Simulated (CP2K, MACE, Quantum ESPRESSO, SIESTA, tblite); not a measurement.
# Binding in twisted Janus MoSSe bilayer, 21.79° (42 atoms), from plane waves to learned potentials

Aim: the interaction energy between the parts of twisted Janus MoSSe bilayer, 21.79° (42 atoms) at a plane-wave level, and what other programs and methods make of it.

The results are calculated values.

**1. Set-up**

The cell holds 42 atoms (14 Mo, 14 S and 14 Se), with edges of 8.52, 8.52 and 21.66 Å. Recipe: Janus MoSSe (a = 3.22 Å) under Janus MoSSe (a = 3.22 Å), bilayer, commensurate cell of 7 unit cells a layer, twist 21.79 deg; facing planes 3.2 Å apart; 12 Å of vacuum; layers as built, displaced by a Gaussian of 0.01 Å. Regions: layer 1, 21 atoms; layer 2, 21 atoms.

**2. The reference input**

Quantum ESPRESSO 7.5: Kohn-Sham DFT, PBE+D3(BJ), SSSP efficiency 1.3.0 pseudopotentials, plane waves. Its input, pw.in, for the unchanged cell:

```
&control
  calculation = 'scf'
  pseudo_dir = './pseudo'
  outdir = './tmp'
  disk_io = 'none'
  tprnfor = .true.
/
&system
  ibrav = 0
  nat = 42
  ntyp = 3
  ecutwfc = 45
  ecutrho = 360
  nosym = .true.
  occupations = 'smearing'
  smearing = 'fd'
  degauss = 0.003675
  vdw_corr = 'dft-d3'
  dftd3_version = 4
  dftd3_threebody = .false.
/
&electrons
  conv_thr = 2.1e-07
  electron_maxstep = 100
  mixing_beta = 0.4
  mixing_mode = 'local-TF'
  diagonalization = 'david'
/
ATOMIC_SPECIES
Mo 95.950 Mo.upf
S 32.060 S.upf
Se 78.971 Se.upf
CELL_PARAMETERS angstrom
8.51930 0.00000 0.00000
-4.25965 7.37793 0.00000
0.00000 0.00000 21.66000
ATOMIC_POSITIONS crystal
Mo 0.19102 0.23751 0.35627
S 0.23687 0.04853 0.42618
Se 0.23468 0.04771 0.27741
Mo 0.33205 0.66574 0.35555
[... 36 atom lines left out ...]
S 0.62974 0.18208 0.72315
Se 0.63101 0.18551 0.57447
K_POINTS gamma
```

```console
$ OMP_NUM_THREADS=1 mpirun -np 2 pw.x -in pw.in > output.txt
```

It took 4.5 min on 2 MPI ranks of Arm Neoverse V2, shared host; peak memory 2.5 GiB; 9 min of CPU time.

It converged with an r.m.s. force component of 0.22 eV/Å.

**3. Levels of theory**

Every level solves the same cells as single points, and levels with atom-centred bases add cells with ghost atoms. CPU time is summed over a level's finished runs, on a host shared with the other runs, so it is rough; the force column is the median over cells of the r.m.s. difference of force components from the reference.

| level | basis or training data | k-points | runs finished | CPU time | peak memory (GiB) | force difference (meV/Å) |
| --- | --- | --- | --- | --- | --- | --- |
| QE, PBE+D3(BJ) | plane waves, SSSP efficiency, 45/360 Ry | Γ | 3 of 3 | 19 min | 2.5 | reference |
| CP2K double zeta, PBE+D3(BJ) | DZVP-UZH, GTH-PBE potentials, 600 Ry | Γ | 5 of 5 | - | - | 129 |
| QE, PBE | plane waves, SSSP efficiency, 45/360 Ry | Γ | 3 of 3 | 21 min | 2.5 | 52 |
| tblite GFN1-xTB | tight binding with its own dispersion term | Γ | 3 of 3 | - | - | 369 |
| MACE MP-0b2 small | trained on PBE(+U) plane-wave data | - | 3 of 3 | - | - | 102 |
| MACE MPA-0 medium | trained on PBE(+U) plane-wave data | - | 3 of 3 | - | - | 104 |

The reference's own r.m.s. force component runs from 198 to 241 meV/Å over these cells.

**4. Interaction energy**

Whole cell less its two parts, each frozen at its place in the whole and solved in the same cell at the same level, so that each level's energy zero cancels. The face is 62.85 Å²; the nearest atoms of the two parts stand 3.21 Å apart. Counterpoise: each part solved again with the other's basis functions left in place, without its atoms.

```tsv
level	interaction (eV)	per area (meV/Å²)	with counterpoise (meV/Å²)	pairwise dispersion term (meV/Å²)	the rest (meV/Å²)	net force on the upper part, outwards (eV/Å)
QE, PBE+D3(BJ)	-1.598	-25.4	-	-35.0	9.6	0.45
CP2K double zeta, PBE+D3(BJ)	-1.751	-27.9	-25.4	-34.8	6.9	0.41
QE, PBE	0.605	9.6	-	-	-	1.84
tblite GFN1-xTB	-0.898	-14.3	-	-	-	-1.18
MACE MP-0b2 small	0.233	3.7	-	-	-	1.69
MACE MPA-0 medium	0.413	6.6	-	-	-	1.20
```

The rest is the uncorrected interaction less the dispersion term. Worked for the reference: -39068.8648 eV for the whole, less -19533.6440 and -19533.6224 eV for the parts, leaves -1.5984 eV; over 62.85 Å² that is -25.4 meV/Å², or -0.41 J/m².

**5. Gaps**

Highest filled to lowest empty Kohn-Sham level on the runs' k-points, in eV; a dash marks partly filled levels or a spacing under 0.15 eV.

```tsv
level	whole	lower part	upper part
QE, PBE+D3(BJ)	1.15	1.95	1.97
CP2K double zeta, PBE+D3(BJ)	1.13	1.95	1.96
QE, PBE	1.15	1.95	1.97
```

**6. Outcome**

With plane waves (PBE+D3(BJ)) the parts bind by 25.4 meV/Å² at this geometry: the dispersion term gives -35.0 and the rest 9.6 meV/Å². The reference's net force on the upper part is 0.45 eV/Å away from the lower one, so its minimum lies at another spacing. CP2K double zeta, PBE+D3(BJ) gives -27.9 meV/Å²; counterpoise takes 2.5 off the binding and leaves -25.4, closer to the reference, which lies between the two.

CP2K double zeta, PBE+D3(BJ) shares the reference's dispersion term within 1 meV/Å², so agreement with it tests only the rest. The net force on the upper part has the other sign in tblite GFN1-xTB. QE, PBE gives 9.6 meV/Å², which is the reference less its dispersion term, as it must be. The learned potentials give 3.7 (MACE MP-0b2 small) and 6.6 (MACE MPA-0 medium) meV/Å². They carry no dispersion term, so the fair yardstick is the reference without it, 9.6 meV/Å². tblite GFN1-xTB gives -14.3 meV/Å², 0.56 times the reference. The gap of the whole cell runs from 1.13 to 1.15 eV over the DFT levels.

**Limits.** A layer with unlike faces bears a dipole, and the binding hangs on which face it turns to the gap (see the recipe and the input). The parts are frozen, so their deformation isn't counted. Without counterpoise, atom-centred bases tend to overbind, since each part borrows the other's functions; counterpoise can overcorrect a small basis. The parts also feel their periodic images across the vacuum, and no dipole correction is made. No level relaxed the geometry, so these aren't equilibrium binding energies. The reference samples only Γ, in a cell whose shortest periodic width is 7 Å. The reference isn't exact: its cutoffs and mesh weren't converged further here. The learned potentials mimic data converged in k, so the sampling error of the reference's coarse mesh counts against them here, while programs on the same mesh share it. Spin–orbit coupling is left out. The reference has no spin polarisation, so local moments can't form. Where levels are smeared, the DFT runs use Fermi–Dirac occupations at 580 K (0.05 eV), and energies are free energies.

[Logs are printed without paths, hosts, clocks, repeated set-up lines and the standing remarks that a program may print on its own settings, such as how far it seeks lower states.]

[Hosts, paths, dates, database ids (printed as entryN), source tags and the programs' standing remarks are cut or masked in the printed files.]
